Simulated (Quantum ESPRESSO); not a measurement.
# Carriers in CdH2 (invented, CdI2 type), part 2 of 6

Aim: where do the bands of CdH2 (invented, CdI2 type) have their extrema, how heavy are electrons and holes, and what Seebeck coefficient follows?

Quantum ESPRESSO 7.5; DFT PBE, scalar-relativistic, plane waves, SG15 norm-conserving pseudopotentials.

So far, gap on the ground-state mesh (eV): step 2 (a first look on a coarse mesh) 1.66.

**3. Relaxing the structure**

Band edges move by tens of meV for each per cent of volume, so cell and ions are relaxed before anything is read from the bands.

Input file relax.in:

```
 &control
    calculation='vc-relax',
    prefix='x',
    outdir='./tmp',
    pseudo_dir='./pseudo',
    tprnfor=.true.,
    tstress=.true.,
    forc_conv_thr=2.0d-05,
    etot_conv_thr=1.0d-07,
    nstep=40,
 /
 &system
    ibrav=0,
    nat=3,
    ntyp=2,
    ecutwfc=60.0,
    occupations='fixed',
    nbnd=13,
 /
 &electrons
    conv_thr=1.0d-11,
    mixing_beta=0.7,
    electron_maxstep=100,
 /
 &ions
 /
 &cell
    press_conv_thr=0.1,
 /
ATOMIC_SPECIES
 Cd    112.4140  Cd.upf
 H       1.0080  H.upf
CELL_PARAMETERS angstrom
     3.323400575    0.000000000    0.000000000
    -1.661700287    2.878149325    0.000000000
     0.000000000    0.000000000    5.613550000
ATOMIC_POSITIONS crystal
 Cd     0.000000000   0.000000000   0.000000000
 H      0.333333333   0.666666667   0.241696000
 H      0.666666667   0.333333333   0.758304000
K_POINTS automatic
 9 9 4 0 0 0
```

The run is started by

```console
> OMP_NUM_THREADS=1 mpirun -n 4 pw.x -nk 4 -in relax.in > relax.out
```

Output:

```text
[banner, memory and clock lines left out]
Program PWSCF v.7.5

     Message from routine setup:
     using ibrav=0 with symmetry is DISCOURAGED, use correct ibrav instead

     G-vector sticks info

     bravais-lattice index     =            0
     lattice parameter (alat)  =       6.2803  a.u.
     unit-cell volume          =     362.3516 (a.u.)^3
     number of atoms/cell      =            3
     number of atomic types    =            2
     number of electrons       =        22.00
     number of Kohn-Sham states=           13
     kinetic-energy cutoff     =      60.0000  Ry
     charge density cutoff     =     240.0000  Ry
     scf convergence threshold =      1.0E-11
     mixing beta               =       0.7000
     number of iterations used =            8  plain     mixing
     energy convergence thresh.=      1.0E-07
     force convergence thresh. =      2.0E-05
     press convergence thresh. =      1.0E-01
     Exchange-correlation= PBE
                           (   1   4   3   4   0   0   0)
     nstep                     =           40

     celldm(1)=   6.280317  celldm(2)=   0.000000  celldm(3)=   0.000000
     celldm(4)=   0.000000  celldm(5)=   0.000000  celldm(6)=   0.000000

     crystal axes: (cart. coord. in units of alat)
               a(1) = (   1.000000   0.000000   0.000000 )
               a(2) = (  -0.500000   0.866025   0.000000 )
               a(3) = (   0.000000   0.000000   1.689098 )

     reciprocal axes: (cart. coord. in units 2 pi/alat)
               b(1) = (  1.000000  0.577350 -0.000000 )
               b(2) = (  0.000000  1.154701  0.000000 )
               b(3) = (  0.000000 -0.000000  0.592032 )

     PseudoPot. # 1 for Cd read from file:
     ./pseudo/Cd.upf
     Pseudo is Norm-conserving, Zval = 20.0
     Using radial grid of  602 points,  6 beta functions with:
                l(1) =   0
                l(2) =   0
                l(3) =   1
                l(4) =   1
                l(5) =   2
                l(6) =   2

     PseudoPot. # 2 for H  read from file:
     ./pseudo/H.upf
     Pseudo is Norm-conserving, Zval =  1.0
     Using radial grid of  602 points,  2 beta functions with:
                l(1) =   0
                l(2) =   0

     atomic species   valence    mass     pseudopotential
     Cd               20.00   112.41400     Cd( 1.00)
     H                 1.00     1.00800     H ( 1.00)

     12 Sym. Ops., with inversion, found

   Cartesian axes

     site n.     atom                  positions (alat units)
         1        Cd     tau(   1) = (   0.0000000   0.0000000   0.0000000  )
         2        H      tau(   2) = (  -0.0000000   0.5773503   0.4082483  )
         3        H      tau(   3) = (   0.5000000   0.2886751   1.2808499  )

     number of k points=    43
                       cart. coord. in units 2pi/alat
        k(    1) = (   0.0000000   0.0000000   0.0000000), wk =   0.0061728
        k(    2) = (   0.0000000   0.0000000   0.1480080), wk =   0.0123457
        k(    3) = (   0.0000000   0.0000000  -0.2960159), wk =   0.0061728
        k(    4) = (   0.0000000   0.1283001   0.0000000), wk =   0.0370370
        k(    5) = (   0.0000000   0.1283001   0.1480080), wk =   0.0370370
        k(    6) = (   0.0000000   0.1283001  -0.2960159), wk =   0.0370370
        k(    7) = (   0.0000000   0.2566001   0.0000000), wk =   0.0370370
        k(    8) = (   0.0000000   0.2566001   0.1480080), wk =   0.0370370
        k(    9) = (   0.0000000   0.2566001  -0.2960159), wk =   0.0370370
        k(   10) = (   0.0000000   0.3849002   0.0000000), wk =   0.0370370
        k(   11) = (   0.0000000   0.3849002   0.1480080), wk =   0.0370370
        k(   12) = (   0.0000000   0.3849002  -0.2960159), wk =   0.0370370
        k(   13) = (   0.0000000   0.5132002   0.0000000), wk =   0.0370370
        k(   14) = (   0.0000000   0.5132002   0.1480080), wk =   0.0370370
        k(   15) = (   0.0000000   0.5132002  -0.2960159), wk =   0.0370370
        k(   16) = (   0.1111111   0.1924501   0.0000000), wk =   0.0370370
[...]
Dense  grid:    22877 G-vectors     FFT dimensions: (  32,  32,  54)

     Initial potential from superposition of free atoms

     starting charge      21.9613, renormalised to      22.0000
     Starting wfcs are random

     per-process dynamical memory:    22.9 Mb

     Self-consistent Calculation

     iteration #  1     ecut=    60.00 Ry     beta= 0.70
     Davidson diagonalization with overlap
     ethr =  1.00E-02,  avg # of iterations =  9.9

     Threshold (ethr) on eigenvalues was too large:
     Diagonalizing with lowered threshold

     Davidson diagonalization with overlap
     ethr =  8.54E-04,  avg # of iterations =  1.1

     total energy              =    -313.00987531 Ry
     estimated scf accuracy    <       0.18331663 Ry

     iteration #  2     ecut=    60.00 Ry     beta= 0.70
     Davidson diagonalization with overlap
     ethr =  8.33E-04,  avg # of iterations =  2.2

     total energy              =    -313.06062381 Ry
     estimated scf accuracy    <       0.07330078 Ry

     iteration #  3     ecut=    60.00 Ry     beta= 0.70
     Davidson diagonalization with overlap
     ethr =  3.33E-04,  avg # of iterations =  2.0

     total energy              =    -313.07561387 Ry
     estimated scf accuracy    <       0.00044195 Ry

     iteration #  4     ecut=    60.00 Ry     beta= 0.70
     Davidson diagonalization with overlap
     ethr =  2.01E-06,  avg # of iterations =  4.0

     total energy              =    -313.07582306 Ry
     estimated scf accuracy    <       0.00007088 Ry

     iteration #  5     ecut=    60.00 Ry     beta= 0.70
     Davidson diagonalization with overlap
     ethr =  3.22E-07,  avg # of iterations =  2.0

     total energy              =    -313.07583463 Ry
     estimated scf accuracy    <       0.00000309 Ry

     iteration #  6     ecut=    60.00 Ry     beta= 0.70
     Davidson diagonalization with overlap
     ethr =  1.41E-08,  avg # of iterations =  2.0

     total energy              =    -313.07583518 Ry
     estimated scf accuracy    <       0.00000029 Ry

     iteration #  7     ecut=    60.00 Ry     beta= 0.70
     Davidson diagonalization with overlap
     ethr =  1.32E-09,  avg # of iterations =  2.0

     total energy              =    -313.07583524 Ry
     estimated scf accuracy    <          7.3E-09 Ry

     iteration #  8     ecut=    60.00 Ry     beta= 0.70
     Davidson diagonalization with overlap
     ethr =  3.30E-11,  avg # of iterations =  2.0

     total energy              =    -313.07583524 Ry
     estimated scf accuracy    <          1.0E-10 Ry

[...]
k(   38) = (  -0.0000000   0.2690453  -0.1611337), wk =   0.0370370
        k(   39) = (  -0.0000000   0.4035679  -0.1611337), wk =   0.0370370
        k(   40) = (  -0.0000000   0.5380905  -0.1611337), wk =   0.0370370
        k(   41) = (  -0.1165000   0.3363066  -0.1611337), wk =   0.0740741
        k(   42) = (  -0.1165000   0.4708292  -0.1611337), wk =   0.0740741
        k(   43) = (  -0.2330000   0.5380905  -0.1611337), wk =   0.0740741

     Dense  grid:    19027 G-vectors     FFT dimensions: (  30,  30,  50)

     Initial potential from superposition of free atoms

     starting charge      21.9613, renormalised to      22.0000
     Starting wfcs are random

     per-process dynamical memory:    20.1 Mb

     Self-consistent Calculation

[...]
c_bands:  1 eigenvalues not converged
     c_bands:  1 eigenvalues not converged
     c_bands:  1 eigenvalues not converged
[...]
total energy              =    -313.11494455 Ry
[...]
iteration #  4     ecut=    60.00 Ry     beta= 0.70
     Davidson diagonalization with overlap
     ethr =  1.07E-06,  avg # of iterations =  2.6

     total energy              =    -313.11498374 Ry
     estimated scf accuracy    <       0.00001263 Ry

     iteration #  5     ecut=    60.00 Ry     beta= 0.70
     Davidson diagonalization with overlap
     ethr =  5.74E-08,  avg # of iterations =  2.0

     total energy              =    -313.11498639 Ry
     estimated scf accuracy    <       0.00000176 Ry

     iteration #  6     ecut=    60.00 Ry     beta= 0.70
     Davidson diagonalization with overlap
     ethr =  8.01E-09,  avg # of iterations =  2.0

     total energy              =    -313.11498657 Ry
     estimated scf accuracy    <       0.00000007 Ry

     iteration #  7     ecut=    60.00 Ry     beta= 0.70
     Davidson diagonalization with overlap
     ethr =  3.23E-10,  avg # of iterations =  2.0

     total energy              =    -313.11498660 Ry
     estimated scf accuracy    <          2.8E-09 Ry

     iteration #  8     ecut=    60.00 Ry     beta= 0.70
     Davidson diagonalization with overlap
     ethr =  1.29E-11,  avg # of iterations =  2.0

     total energy              =    -313.11498660 Ry
     estimated scf accuracy    <          3.0E-10 Ry

     iteration #  9     ecut=    60.00 Ry     beta= 0.70
     Davidson diagonalization with overlap
     ethr =  1.35E-12,  avg # of iterations =  2.0

     total energy              =    -313.11498660 Ry
     estimated scf accuracy    <          3.8E-11 Ry

     iteration # 10     ecut=    60.00 Ry     beta= 0.70
     Davidson diagonalization with overlap
     ethr =  1.75E-13,  avg # of iterations =  2.0

     total energy              =    -313.11498660 Ry
     estimated scf accuracy    <          6.5E-13 Ry

     iteration # 11     ecut=    60.00 Ry     beta= 0.70
     Davidson diagonalization with overlap
     ethr =  1.00E-13,  avg # of iterations =  1.0

     End of self-consistent calculation

[...]
k =-0.0000-0.0000 0.1611 (  2394 PWs)   bands (ev):

[...]
k = 0.0000 0.0000-0.3223 (  2412 PWs)   bands (ev):

[...]
k =-0.0000 0.1345 0.0000 (  2381 PWs)   bands (ev):

[...]
k =-0.0000 0.1345 0.1611 (  2392 PWs)   bands (ev):

[...]
k =-0.0000 0.2690 0.0000 (  2373 PWs)   bands (ev):

[...]
k =-0.0000 0.2690 0.1611 (  2372 PWs)   bands (ev):

[...]
k =-0.0000 0.4036 0.0000 (  2371 PWs)   bands (ev):

[...]
k =-0.0000 0.4036 0.1611 (  2376 PWs)   bands (ev):

[...]
k =-0.0000 0.5381 0.0000 (  2362 PWs)   bands (ev):

[...]
k =-0.0000 0.5381 0.1611 (  2375 PWs)   bands (ev):

[...]
k =-0.0000 0.5381-0.3223 (  2374 PWs)   bands (ev):

[...]
k = 0.1165 0.2018-0.3223 (  2380 PWs)   bands (ev):

[...]
k = 0.1165 0.3363-0.3223 (  2380 PWs)   bands (ev):

[...]
k = 0.1165 0.4708-0.3223 (  2372 PWs)   bands (ev):

[...]
k = 0.1165 0.6054 0.0000 (  2372 PWs)   bands (ev):

[...]
k = 0.1165 0.6054 0.1611 (  2374 PWs)   bands (ev):

[...]
k = 0.1165 0.6054-0.3223 (  2382 PWs)   bands (ev):

[...]
k = 0.2330 0.4036 0.0000 (  2377 PWs)   bands (ev):

[...]
k = 0.2330 0.4036 0.1611 (  2380 PWs)   bands (ev):

[...]
k = 0.2330 0.4036-0.3223 (  2376 PWs)   bands (ev):

[...]
k = 0.2330 0.5381 0.0000 (  2369 PWs)   bands (ev):

[...]
k = 0.2330 0.5381 0.1611 (  2371 PWs)   bands (ev):

[...]
k = 0.2330 0.5381-0.3223 (  2358 PWs)   bands (ev):

[...]
k = 0.3495 0.6054 0.0000 (  2400 PWs)   bands (ev):

[...]
k = 0.3495 0.6054 0.1611 (  2358 PWs)   bands (ev):

[...]
k = 0.3495 0.6054-0.3223 (  2358 PWs)   bands (ev):

   -96.3772 -57.4329 -57.4329 -57.4120  -2.7408  -2.7408  -2.2896  -2.2896
    -1.9952   4.1568   4.1568   7.1741  11.0444

          k =-0.0000 0.1345-0.1611 (  2392 PWs)   bands (ev):

   -96.3787 -57.4189 -57.4169 -57.4145  -3.0671  -2.5405  -2.3967  -2.0909
    -1.9867  -1.2896   2.7745  11.0661  14.0488

          k =-0.0000 0.2690-0.1611 (  2372 PWs)   bands (ev):

   -96.3783 -57.4259 -57.4187 -57.4138  -2.9390  -2.4850  -2.2950  -2.1888
    -2.0191  -0.8404   3.6731  11.1987  11.9925

          k =-0.0000 0.4036-0.1611 (  2376 PWs)   bands (ev):

   -96.3778 -57.4339 -57.4208 -57.4129  -3.1637  -2.5176  -2.1278  -2.0677
    -1.9274   0.1663   4.6888   9.1239  11.3205

          k =-0.0000 0.5381-0.1611 (  2375 PWs)   bands (ev):

   -96.3775 -57.4390 -57.4222 -57.4124  -3.3281  -2.6127  -2.0902  -1.9760
    -1.7571   1.5048   4.6680   8.3393   9.9461

          k =-0.1165 0.3363-0.1611 (  2383 PWs)   bands (ev):

   -96.3779 -57.4305 -57.4209 -57.4132  -2.9532  -2.5001  -2.3709  -2.0878
    -1.9843  -0.1844   4.3653  10.3808  11.2834

          k =-0.1165 0.4708-0.1611 (  2368 PWs)   bands (ev):

   -96.3775 -57.4365 -57.4232 -57.4125  -3.1722  -2.5433  -2.1890  -2.0851
    -1.8741   1.1379   4.9925   8.4696  10.4744

          k =-0.2330 0.5381-0.1611 (  2371 PWs)   bands (ev):

   -96.3773 -57.4363 -57.4278 -57.4121  -3.0074  -2.4713  -2.4229  -2.1428
    -1.9528   2.6061   4.8775   7.7912  10.2335

     highest occupied, lowest unoccupied level (ev):     5.2578    6.8923

!    total energy              =    -313.11498660 Ry
     estimated scf accuracy    <          3.3E-14 Ry

     The total energy is the sum of the following terms:
     one-electron contribution =    -259.34939701 Ry
     hartree contribution      =     128.38822198 Ry
     xc contribution           =     -29.07243607 Ry
     ewald contribution        =    -153.08137550 Ry

     convergence has been achieved in  11 iterations

     Forces acting on atoms (cartesian axes, Ry/au):

     atom    1 type  1   force =     0.00000000    0.00000000    0.00000000
     atom    2 type  2   force =     0.00000000   -0.00000000   -0.00000871
     atom    3 type  2   force =     0.00000000    0.00000000    0.00000871

     Total force =     0.000012     Total SCF correction =     0.000000

     Computing stress (Cartesian axis) and pressure

          total   stress  (Ry/bohr**3)                   (kbar)     P=       -0.72
  -0.00000444   0.00000000   0.00000000           -0.65        0.00        0.00
   0.00000000  -0.00000444   0.00000000            0.00       -0.65        0.00
   0.00000000   0.00000000  -0.00000591            0.00        0.00       -0.87

     XML data file, charge density, pseudopotentials, collected wavefunctions
```

Elapsed: 1.8 min, on 4 MPI ranks of Arm Neoverse V1, shared host; peak memory 0.08 GiB; 7 min of CPU time.

The steps of the relaxation (22 of 29):

```csv
step,energy less that of the first step (eV),largest force (eV/Å),volume (Å³)
1,0.0000,1.0549,53.69
2,-0.1434,0.9552,51.57
4,-0.4795,0.4247,44.33
5,-0.5084,0.1188,41.73
6,-0.5145,0.1461,42.14
8,-0.5330,0.0998,42.75
9,-0.5372,0.0330,42.82
10,-0.5373,0.0170,42.74
12,-0.5374,0.0082,42.68
13,-0.5374,0.0075,42.69
14,-0.5374,0.0068,42.69
16,-0.5374,0.0052,42.73
17,-0.5375,0.0042,42.77
18,-0.5375,0.0029,42.83
20,-0.5378,0.0006,43.08
21,-0.5379,0.0031,43.31
22,-0.5381,0.0059,43.66
24,-0.5383,0.0083,44.64
25,-0.5384,0.0054,44.84
26,-0.5384,0.0014,44.95
28,-0.5384,0.0001,44.86
29,-0.5327,0.0002,44.86
```

```
conventional cell, symmetrised  before  after   change
                         a (Å)   3.323  3.170   -4.6 %
                         b (Å)   3.323  3.170   -4.6 %
                         c (Å)   5.614  5.156   -8.1 %
              volume (Å³/atom)   17.90  14.95  -16.4 %
```

The atoms that moved most (Å, as changes of fractional coordinates times the final cell):

```
atom     dx     dy      dz  length
  H2  0.000  0.000  -0.227   0.227
  H3  0.000  0.000   0.227   0.227
```

Final coordinates:

```xyz
3
Lattice="3.1697 0.0000 0.0000 -1.5848 2.7450 0.0000 0.0000 0.0000 5.1563" Properties=species:S:1:pos:R:3 pbc="T T T"
Cd    0.0000    0.0000    0.0000
H     0.0000    1.8300    1.0193
H     1.5848    0.9150    4.1370
```

This step gave:

```
free energy                  : -4260.1464 eV
energy per atom              : -1420.0488 eV
volume per atom              : 14.95 Å³
pressure                     : -0.07233 GPa
gap on the ground-state mesh : 1.635 eV
```

The relaxation ends with a largest force of 2.2e-4 eV/Å.

[end of part 2 of 6]

[Launcher and loader lines and one remark on files are left out of these logs.]

[Logs are printed without paths, hosts, clocks, repeated set-up lines and the standing remarks that a program may print on its own settings, such as how far it seeks lower states.]

[Hosts, paths, dates, database ids (printed as entryN), source tags and the programs' standing remarks are cut or masked in the printed files.]
